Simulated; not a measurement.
# NaH/NaF: band offsets and transmission through a thin layer, part 2 of 4

Is the second crystal in NaH/NaF a barrier for electrons, for holes, or both? The lead is NaH rock salt(001) and the layer set into it NaF rock salt(001), on a common net of side 3.422 Å (+0.0 % and +3.0 % against typed lattice constants near PBE's). Layer spacings come from each crystal relaxed along the normal on that net, and the joins take the mean spacing. The first steps treat the bulk crystals alone. r2SCAN has lattice constants of its own, so the true strain differs.

r2SCAN DFT, plane waves, PAW files (the session's first sound run).

So far. Step 3 (The bulk crystal and its band edges, strain 0.0297 …): The searched edges give 6.80 eV, as on the mesh.

**4. Relaxing along the normal, strain -0.0001, crystal NaH rock salt(001)**

System of this step: NaH. Symmetry: Fm-3m, No. 225, cubic system. The conventional cell has a = 4.840 Å, b = 4.840 Å, c = 4.840 Å, α = 90.00°, β = 90.00°, γ = 90.00°. Nearest to H lie 6 Na at 2.42 Å. Na has 6 H at 2.42 Å nearest. Farther neighbours are not listed.

The crystal is held to the common net and relaxed along the normal.

input.yaml reads:

```yaml
crystal:
  lattice:
    - [3.422, 0.0, 0.0]
    - [0.0, 3.422, 0.0]
    - [0.0, 0.0, 4.8403928327]
  atoms:
    - { symbol: H, position: [0.0, 0.0, 0.0] }
    - { symbol: Na, position: [0.5, 0.5, 0.0] }
    - { symbol: H, position: [0.5, 0.5, 0.5] }
    - { symbol: Na, position: [0.0, 0.0, 0.5] }
kpoints:
  mp_grid: { grid: [8, 8, 6] }
scf:
  occupations: { method: fixed }
  max_iter: 120
hamiltonian:
  xc: r2scan
output: {}
relax:
  f_tol: 0.01
  max_steps: 40
  cell: { fix: [a, b, angles] }
```

Command:

```bash
> dft run input.yaml --threads 4 --pin off --max-ram 8192MiB --backend cpu --events-out ev --progress --plain --runs-dir out
```

Numbers of over 12 decimals in the logs are rounded to 6 here.

Output:

```text
[...]
Crystal: 4 atoms, lattice volume = 56.681 Å³
Basis set: ecut = 500 eV, 1449 PW (Γ), exchange–correlation on 100×100×144 points (64 copies of the dense FFT grid, shifted against one another)
Bands: 14, of which v1, the nominal top of the filled ones, is band 10 counted from 1 (9 counted from 0)
Symmetry: 32 space group operations
[...]
k-points: 60 of 384
[...]
SCF iter   1: F=—  HF=-3010.270515 eV  |F-HF|=—  |Δ(HF+E_count)|=         —  Δρ=7.73e-3  dr2=1.63e-2  dr2_τ=1.57e-3  ethr=1.77e-3  ⟨swp⟩=3.7  Hψ=3610  notcnv=0  defer=93
[...]
SCF iter   6: F=-3010.269380 eV  HF=-3010.269380 eV  |F-HF|=1.59e-10  |Δ(HF+E_count)|=   4.64e-9  Δρ=5.85e-7  dr2=1.30e-10  dr2_τ=6.11e-12  ethr=8.15e-11  ⟨swp⟩=1.0  Hψ=2523  notcnv=0
SCF 1 converged in 6 iterations: F = -3010.269380 eV  dr2 = 1.30e-10
[...]
relax step   1: F+E_penalty+E_count = -3010.26938007 eV  Δ(F+E_penalty+E_count) = +0.000e0 eV  max|allowed force component| = 4.609e-29 eV/Å  Δτ_max = 0.0000 Å  P = -0.646 GPa  Ω = 56.681 Å³  fix = [a, b, alpha, beta, gamma]  reactions: a -0.645, b -0.645 GPa  (6 SCF iters, dr2 threshold 1.00e-7 eV, accepted)
Crystal: 4 atoms, lattice volume = 56.150 Å³
[...]
SCF iter   4: F=-3010.270913 eV  HF=-3010.270912 eV  |F-HF|=1.08e-7  |Δ(HF+E_count)|=   1.19e-6  Δρ=1.74e-5  dr2=1.07e-7  dr2_τ=6.27e-9  ethr=2.00e-9  ⟨swp⟩=4.0  Hψ=2399  notcnv=0
SCF 2 converged in 4 iterations: F = -3010.270913 eV  dr2 = 1.07e-7
relax step   2: F+E_penalty+E_count = -3010.27091257 eV  Δ(F+E_penalty+E_count) = -1.532e-3 eV  max|allowed force component| = 1.053e-29 eV/Å  Δτ_max = 0.0000 Å  P = -0.431 GPa  Ω = 56.150 Å³  energy of the carried Pulay correction = +8.263e-5 eV  fix = [a, b, alpha, beta, gamma]  reactions: a -0.538, b -0.538 GPa  (4 SCF iters, dr2 threshold 4.00e-7 eV, accepted)
Crystal: 4 atoms, lattice volume = 55.882 Å³
[...]
SCF iter   4: F=-3010.271126 eV  HF=-3010.271126 eV  |F-HF|=3.24e-8  |Δ(HF+E_count)|=   3.71e-7  Δρ=9.50e-6  dr2=3.13e-8  dr2_τ=1.80e-9  ethr=5.95e-10  ⟨swp⟩=4.0  Hψ=2400  notcnv=0
SCF 3 converged in 4 iterations: F = -3010.271126 eV  dr2 = 3.13e-8
relax step   3: F+E_penalty+E_count = -3010.27112642 eV  Δ(F+E_penalty+E_count) = -2.138e-4 eV  max|allowed force component| = 2.155e-29 eV/Å  Δτ_max = 0.0000 Å  P = -0.316 GPa  Ω = 55.882 Å³  energy of the carried Pulay correction = +1.247e-4 eV  fix = [a, b, alpha, beta, gamma]  reactions: a -0.482, b -0.482 GPa  (4 SCF iters, dr2 threshold 1.19e-7 eV, accepted)
[...]
SCF iter   1: F=—  HF=-3010.271016 eV  |F-HF|=—  |Δ(HF+E_count)|=         —  Δρ=2.03e-5  dr2=4.72e-8  dr2_τ=1.15e-7  ethr=2.89e-7  ⟨swp⟩=2.6  Hψ=5494  notcnv=0  defer=106
eigensolver tolerance schedule: the retry pair's looser diagonalisation over-reported the residual by 1224.16 of it (diagonalisation noise at 0.13 of the residual, at the tolerance the schedule requests for it); recorded, not acted on — ethr = c·dr2/N_el stays at c = 1.0e-1
[...]
SCF iter   2: F=—  HF=-3010.271016 eV  |F-HF|=—  |Δ(HF+E_count)|=   5.08e-7  Δρ=1.04e-5  dr2=1.30e-8  dr2_τ=6.70e-9  ethr=2.36e-10  ⟨swp⟩=2.3  Hψ=1377  notcnv=0  defer=77
[...]
SCF iter   4: F=-3010.271016 eV  HF=-3010.271016 eV  |F-HF|=2.14e-11  |Δ(HF+E_count)|=  2.77e-10  Δρ=3.48e-7  dr2=2.80e-11  dr2_τ=2.38e-12  ethr=1.00e-12  ⟨swp⟩=4.0  Hψ=2880  notcnv=0
SCF 4 converged in 4 iterations: F = -3010.271016 eV  dr2 = 2.80e-11
relax step   4: F+E_penalty+E_count = -3010.27101618 eV  Δ(F+E_penalty+E_count) = +1.102e-4 eV  max|allowed force component| = 2.030e-29 eV/Å  Δτ_max = 0.0000 Å  P = -0.318 GPa  Ω = 55.882 Å³  fix = [a, b, alpha, beta, gamma]  reactions: a -0.483, b -0.483 GPa  stress off target by 1.14e-2 GPa on what of the cell is left free  SCF on the basis re-selected at this cell (its energy is not comparable with the rows above)  (4 SCF iters)
[...]
SCF converged after 4 iterations
Free energy (F): -3010.271016 eV
[...]
Internal energy: -3010.271016 eV  (E = F + TS)
E sigma→0 (E₀):  -3010.271016 eV
Fermi energy:    0.557204 eV
[...]
--- Stress (GPa, compression-positive) ---
       -0.483468       0.000000       0.000000
        0.000000      -0.483468      -0.000000
        0.000000      -0.000000       0.011446
  P = ⅓ Tr σ = -0.3185 GPa (-3.185 kbar)
--- Relaxed structure (3 steps of the walk, 3 accepted, 1 SCFs on fresh bases) ---
[...]
cell:  # Å, volume = 55.8821 Å³
    - [3.422, 0, 0]
    - [0, 3.422, 0]
    - [0, 0, 4.772138]
  atoms:
    - { symbol: H, position: [0, 0, 0] }
    - { symbol: Na, position: [0.500000, 0.500000, 0] }
    - { symbol: H, position: [0.500000, 0.500000, 0.500000] }
    - { symbol: Na, position: [0, 0, 0.500000] }
```

Run time: 5 s. Hardware: 4 threads of Arm Neoverse V1, shared host; peak memory 0.46 GiB; 18 s of CPU time.

Step by step:

```csv
step,energy less that of the first step (eV),largest force component (eV/Å),pressure (GPa),volume (Å³)
1,0.0000,0.0000,-0.65,56.68
2,-0.0015,0.0000,-0.43,56.15
3,-0.0017,0.0000,-0.32,55.88
4*,-0.0016,0.0000,-0.32,55.88
```

Relaxation steps marked * repeat the geometry before them on a plane-wave basis chosen anew for their cell, so energy and pressure can jump there.

Forces are held to the 32 operations that the run works with; a distortion that breaks them can't arise in this run.

```csv
cell as run,before,after,change
a (Å),3.422,3.422,+0.0 %
b (Å),3.422,3.422,+0.0 %
c (Å),4.840,4.772,-1.4 %
volume (Å³/atom),14.17,13.97,-1.4 %
```

The relaxed structure:

```xyz
4
Lattice="3.4220 0.0000 0.0000 0.0000 3.4220 0.0000 0.0000 0.0000 4.7721" Properties=species:S:1:pos:R:3 pbc="T T T"
H     0.0000    0.0000    0.0000
Na    1.7110    1.7110    0.0000
H     1.7110    1.7110    2.3861
Na    0.0000    0.0000    2.3861
```

This step gave:

| Quantity | Value |
| --- | --- |
| free energy | -3010.2710 eV |
| Fermi energy | 0.5572 eV |
| pressure | -0.3185 GPa |

**5. The bulk crystal and its band edges, strain -0.0001, crystal NaH rock salt(001)**

The band edges of the next crystal.

input.yaml, as its differences from that of step 4:

```diff
@@ -4,3 +4,3 @@
     - [0.0, 3.422, 0.0]
-    - [0.0, 0.0, 4.8403928327]
+    - [0.0, 0.0, 4.7721379458]
   atoms:
@@ -12,2 +12,3 @@
   mp_grid: { grid: [8, 8, 6] }
+  band_path: { path: [VBM, CBM], npoints: 24 }
 scf:
@@ -17,6 +18,7 @@
   xc: r2scan
-output: {}
-relax:
-  f_tol: 0.01
-  max_steps: 40
-  cell: { fix: [a, b, angles] }
+output:
+  eigenvalues: true
+checkpoint:
+  write: NaH.run
+  compress: false
+  write_wavefunctions: false
```

Output:

```text
[...]
Crystal: 4 atoms, lattice volume = 55.882 Å³
Basis set: ecut = 500 eV, 1449 PW (Γ), exchange–correlation on 100×100×144 points (64 copies of the dense FFT grid, shifted against one another)
Bands: 14, of which v1, the nominal top of the filled ones, is band 10 counted from 1 (9 counted from 0)
Symmetry: 32 space group operations
[...]
k-points: 60 of 384
[...]
SCF iter   1: F=—  HF=-3010.272236 eV  |F-HF|=—  |Δ(HF+E_count)|=         —  Δρ=7.83e-3  dr2=1.65e-2  dr2_τ=1.65e-3  ethr=1.77e-3  ⟨swp⟩=3.7  Hψ=3549  notcnv=0  defer=93
[...]
SCF iter   6: F=-3010.271016 eV  HF=-3010.271016 eV  |F-HF|=1.46e-10  |Δ(HF+E_count)|=   5.92e-9  Δρ=6.15e-7  dr2=1.15e-10  dr2_τ=6.54e-12  ethr=1.14e-10  ⟨swp⟩=3.2  Hψ=3190  notcnv=0
SCF 1 converged in 6 iterations: F = -3010.271016 eV  dr2 = 1.15e-10
[...]
SCF converged after 6 iterations
Free energy (F): -3010.271016 eV
[...]
Internal energy: -3010.271016 eV  (E = F + TS)
E sigma→0 (E₀):  -3010.271016 eV
Fermi energy:    0.557196 eV
[...]
--- Band table (eV; the first three rows and the last of 60) ---
  k-point 0: bands = [... 6 lower, -22.2427, -22.2375, -3.0530, 0.4304, 5.8580, 11.3278, 11.8611, 11.8611]
  k-point 1: bands = [... 6 lower, -22.2449, -22.2437, -2.8876, 0.0554, 6.3152, 11.5120, 11.5141, 12.0113]
  k-point 2: bands = [... 6 lower, -22.2508, -22.2508, -2.4083, -0.7766, 7.4160, 10.2640, 12.0722, 12.4647]
  k-point 59: bands = [... 6 lower, -22.2717, -22.2717, 0.5397, 0.5397, 7.1666, 7.1666, 7.1666, 7.1666]
```

Wall time 3.9 s (4 threads); peak memory 0.41 GiB.

Numbers from this step:

```
gap on the k-mesh   : 4.371 eV
gap on path         : 4.369 eV, by band count; negative where bands overlap
edge places on path : 0, 0.9254 1/A along the path
```

The electronic bands at the labelled points (eV, zero at the Fermi level (highest filled level under fixed occupations); v1 is the highest filled band, c1 the lowest empty one):

```csv
point,v2,v1,c1,c2,c3
VBM,-2.41,0.00,6.57,6.76,8.44
halfway,-1.75,-0.48,5.18,6.45,8.53
CBM,-0.86,-0.86,4.37,4.37,11.74
```

The electronic bands as a text plot (rows in eV, shown from -2.4 to 7.5 only; labels by their first letter):

```
    7.3 |             +++++++++
    6.9 |+++++++++++++         +++++
    6.5 |+++++++++++                ++
    6.1 |           ++++++            +++++
    5.7 |                 +++++            ++
    5.3 |                      +++++++       +++++
    4.8 |                             +++++++++++++++++++
    4.4 |                                         +++++++++++++++
    4.0 |
    3.6 |
    3.2 |
    2.8 |
    2.4 |
    1.9 |
    1.5 |
    1.1 |
    0.7 |
    0.3 |
   -0.1 |**********************
   -0.5 |                      *******************
   -1.0 |                                         ***************
   -1.4 |                               **********
   -1.8 |                      *********
   -2.2 |**********************
         V                                                      C
```

The searched edges give 4.37 eV, against 4.37 eV on the mesh.

**6. T(E) of the stack, stack NaH 8 / NaF 2, barrier thickness 4.58 Å**

This step: r2SCAN DFT, plane waves, PAW files; ballistic transmission by layer matching, the first crystal as both leads.

System of this step: NaH (8) / NaF (2). The cell holds 20 atoms: 8 H, 10 Na and 2 F. Its edges and angles: a = 3.422 Å, b = 3.422 Å, c = 23.600 Å, α = 90.0°, β = 90.0°, γ = 90.0°. Regions: 0: NaH, 16 atoms (8 H and 8 Na); 1: NaF, 4 atoms (2 F and 2 Na). The structure's axis is c.

The layer is set into the first crystal, whose middle serves as both leads. T(E) is solved over a window about the lead's gap, at the wavevectors (0, 0) and (0, 0.5).

input.yaml reads:

```yaml
crystal:
  lattice:
    - [3.422, 0.0, 0.0]
    - [0.0, 3.422, 0.0]
    - [0.0, 0.0, 23.6000033066]
  atoms:
    - { symbol: H, position: [0.0, 0.0, 0.0] }
    - { symbol: Na, position: [0.5, 0.5, 0.0] }
    - { symbol: H, position: [0.5, 0.5, 0.1011046033] }
    - { symbol: Na, position: [0.0, 0.0, 0.1011046033] }
    - { symbol: H, position: [0.0, 0.0, 0.2022092067] }
    - { symbol: Na, position: [0.5, 0.5, 0.2022092067] }
    - { symbol: H, position: [0.5, 0.5, 0.30331381] }
    - { symbol: Na, position: [0.0, 0.0, 0.30331381] }
    - { symbol: H, position: [0.0, 0.0, 0.4044184133] }
    - { symbol: Na, position: [0.5, 0.5, 0.4044184133] }
    - { symbol: H, position: [0.5, 0.5, 0.5055230166] }
    - { symbol: Na, position: [0.0, 0.0, 0.5055230166] }
    - { symbol: H, position: [0.0, 0.0, 0.60662762] }
    - { symbol: Na, position: [0.5, 0.5, 0.60662762] }
    - { symbol: H, position: [0.5, 0.5, 0.7077322233] }
    - { symbol: Na, position: [0.0, 0.0, 0.7077322233] }
    - { symbol: F, position: [0.0, 0.0, 0.8060753183] }
    - { symbol: Na, position: [0.5, 0.5, 0.8060753183] }
    - { symbol: F, position: [0.5, 0.5, 0.901656905] }
    - { symbol: Na, position: [0.0, 0.0, 0.901656905] }
kpoints:
  mp_grid: { grid: [8, 8, 1] }
scf:
  occupations: { method: fixed }
  max_iter: 120
hamiltonian:
  xc: r2scan
output:
  eigenvalues: true
  transmission:
    leads: [[6, 8]]
    kpoints: [[0.0, 0.0], [0.0, 0.5]]
    e_range: [-1.5, 6.4]
    de: 0.1
  write_potential: true
  write_density: true
  volumetric_format: npy
```

Output:

```text
[...]
Crystal: 20 atoms, lattice volume = 276.358 Å³
Basis set: ecut = 500 eV, 7023 PW (Γ), exchange–correlation on 100×100×720 points (64 copies of the dense FFT grid, shifted against one another)
Bands: 76, of which v1, the nominal top of the filled ones, is band 56 counted from 1 (55 counted from 0)
Symmetry: 16 space group operations
[...]
k-points: 15 of 64
[...]
SCF iter   1: F=—  HF=-16643.660088 eV  |F-HF|=—  |Δ(HF+E_count)|=         —  Δρ=8.08e-3  dr2=9.58e-2  dr2_τ=5.75e-2  ethr=1.77e-3  ⟨swp⟩=4.9  Hψ=3371  notcnv=0  defer=254
[...]
SCF iter   7: F=-16643.721541 eV  HF=-16643.721541 eV  |F-HF|=5.57e-9  |Δ(HF+E_count)|=   6.33e-8  Δρ=2.56e-6  dr2=1.13e-8  dr2_τ=1.53e-9  ethr=8.93e-11  ⟨swp⟩=14.6  Hψ=5953  notcnv=0
SCF 1 converged in 7 iterations: F = -16643.721541 eV  dr2 = 1.13e-8
[...]
transmission: 12 of 66 steps passed
transmission: 20 of 66 steps passed
[...]
transmission: 66 of 66 steps passed
SCF converged after 7 iterations
Free energy (F): -16643.721541 eV
[...]
Internal energy: -16643.721541 eV  (E = F + TS)
E sigma→0 (E₀):  -16643.721541 eV
Fermi energy:    0.980313 eV
[...]
--- Band table (eV; the first three rows and the last of 15) ---
  k-point 0: bands = [... 52 lower, -0.8675, -0.2186, 0.2808, 0.7304, 5.5332, 6.6393, 6.6676, 7.9960, ... 16 higher]
  k-point 1: bands = [... 52 lower, -0.7178, -0.1128, 0.3702, 0.7789, 5.7900, 6.7495, 6.7920, 7.8454, ... 16 higher]
  k-point 2: bands = [... 52 lower, -0.3410, 0.1458, 0.5397, 0.8218, 6.3703, 6.8038, 6.8652, 7.0997, ... 16 higher]
  k-point 14: bands = [... 52 lower, 0.9340, 0.9340, 0.9803, 0.9803, 6.2163, 6.2163, 6.4431, 6.4431, ... 16 higher]
--- Transmission ---
  basis      : 121 plane waves across, 33 finite elements along
  points     : 2, as listed
  energies   : 80 from -1.500000 to 6.400000 eV about the Fermi level, 0.100000 eV apart; the leads are filled to 2.269122 eV, and channels, transmission and decay are at 2.300000 eV
  crystal 0  : H1Na1, at the sites [6, 8], period 2.3861 Å, over 19.09 Å; its Hamiltonian steps by up to 0.2 meV
    offset         : up to 0.0000 Å between an atom of the period and one for which it stands
    channels       : 0.000000e0 a spin
    conductance    : none, the energies end too early or step too widely for 300 K: set another output.transmission.e_range or a lower de, or, where they end at an eighth of basis.ecutwfc, a higher one
    slowest decay  : 0.3722 /Å at (0.0000, 0.0000)
  junction   : crystal 0 to crystal 0, 8.72 to 29.93 Å
    transmission   : 0.000000e0 a spin
[...]
```

Wall time 17 s (4 threads); peak memory 1.3 GiB; 64 s of CPU time.

Numbers from this step:

* free energy: -16643.7215 eV
* Fermi energy: 0.9803 eV
* gap on the k-mesh: 4.538 eV
* potential step in the lower lead: 0.2 meV
* slowest decay in the lead, at its filling level: 0.3722 Å⁻¹

One spin. The transmission, mean over the listed wavevectors by energy, zero at the highest filled level on the SCF mesh:

energy (eV), transmission, mean over the listed wavevectors and a bar:
```
  -1.5000      0.019 #
  -1.3000      0.016 #
  -1.0000      0.012 #
  -0.8000      0.009 #
  -0.5000      0.005 
  -0.3000      0.003 
   0.0000      0.000 
   0.2000      0.000 
   0.5000      0.000 
   0.7000      0.000 
   1.0000      0.000 
   1.2000      0.000 
   1.5000      0.000 
   1.7000      0.000 
   2.0000      0.000 
   2.2000      0.000 
   2.5000      0.000 
   2.7000      0.000 
   3.0000      0.000 
   3.2000      0.000 
   3.5000      0.000 
   3.7000      0.000 
   4.0000      0.000 
   4.2000      0.000 
   4.5000      0.000 
   4.7000      0.000 
   5.0000      0.001 
   5.2000      0.001 
   5.5000      0.443 ##########################
   5.7000      0.500 ##############################
   5.8000      0.502 ##############################
   6.0000      0.495 ##############################
   6.2000      0.485 #############################
```

Lower lead, k parallel (0, 0); values up to 1.5 1/Å, a degenerate pair printed once or twice; energies at which all values exceed this have no row. Im kz of the slowest decaying states against energy, zero at the highest filled level on the SCF mesh:

```csv
energy (eV),decay 1 (Å⁻¹),decay 2 (Å⁻¹),decay 3 (Å⁻¹),decay 4 (Å⁻¹)
-1.50,1.32,-,-,-
-1.20,1.30,-,-,-
-0.90,1.29,-,-,-
-0.60,1.27,-,-,-
-0.20,1.25,-,-,-
0.00,0.102,1.24,-,-
0.10,0.146,1.23,-,-
0.40,0.225,1.22,-,-
0.70,0.274,1.20,-,-
1.00,0.308,1.18,-,-
1.30,0.334,1.17,-,-
1.70,0.356,1.14,-,-
2.00,0.367,1.13,-,-
2.30,0.372,1.11,1.48,-
2.60,0.373,1.09,1.45,-
2.90,0.370,1.07,1.43,-
3.20,0.362,1.06,1.40,-
3.60,0.344,1.03,1.36,-
3.90,0.324,1.01,1.33,-
4.20,0.298,0.995,1.30,-
4.50,0.264,0.976,1.27,-
4.80,0.218,0.958,1.24,-
5.10,0.148,0.939,1.21,-
5.50,0.915,1.17,1.46,-
5.80,0.896,1.14,1.42,-
6.10,0.878,1.10,1.37,-
6.40,0.859,1.07,1.32,-
```

Lower lead, k parallel (0, 0.5); values up to 1.5 1/Å, a degenerate pair printed once or twice; energies at which all values exceed this have no row. The Im kz of the slowest decaying states by energy, zero at the highest filled level on the SCF mesh:

```csv
energy (eV),decay 1 (Å⁻¹),decay 2 (Å⁻¹)
-1.50,0.419,-
-1.20,0.172,-
-1.00,-,-
-0.70,0.230,-
-0.40,0.367,-
-0.10,0.429,-
0.00,0.443,-
0.10,0.454,-
0.40,0.478,-
0.70,0.490,-
1.00,0.495,-
1.20,0.494,-
1.50,0.488,-
1.80,0.477,-
2.00,0.467,-
2.30,0.449,-
2.60,0.425,-
2.90,0.397,-
3.10,0.375,-
3.40,0.335,-
3.70,0.286,-
3.90,0.245,-
4.20,0.159,1.48
4.50,1.46,-
4.80,1.44,-
5.00,1.42,-
5.30,1.40,-
5.60,1.37,-
5.90,1.35,-
6.10,1.33,-
6.40,1.31,-
```

At the listed wavevectors the lead's channels close after -0.10 eV and open again at +4.50 eV (grid energies). At +4.70 eV, 0.2 eV over the upper of these grid energies, the mean transmission is 3.7e-4, and at -0.30 eV it is 0.0027. In the worse lead the potential repeats within 0.2 meV, which the program lets pass.

(Part 2 of 4 ends here.)

[Logs are printed without paths, hosts, clocks, repeated set-up lines and the standing remarks that a program may print on its own settings, such as how far it seeks lower states.]

[Hosts, paths, dates, database ids (printed as entryN), source tags and the programs' standing remarks are cut or masked in the printed files.]
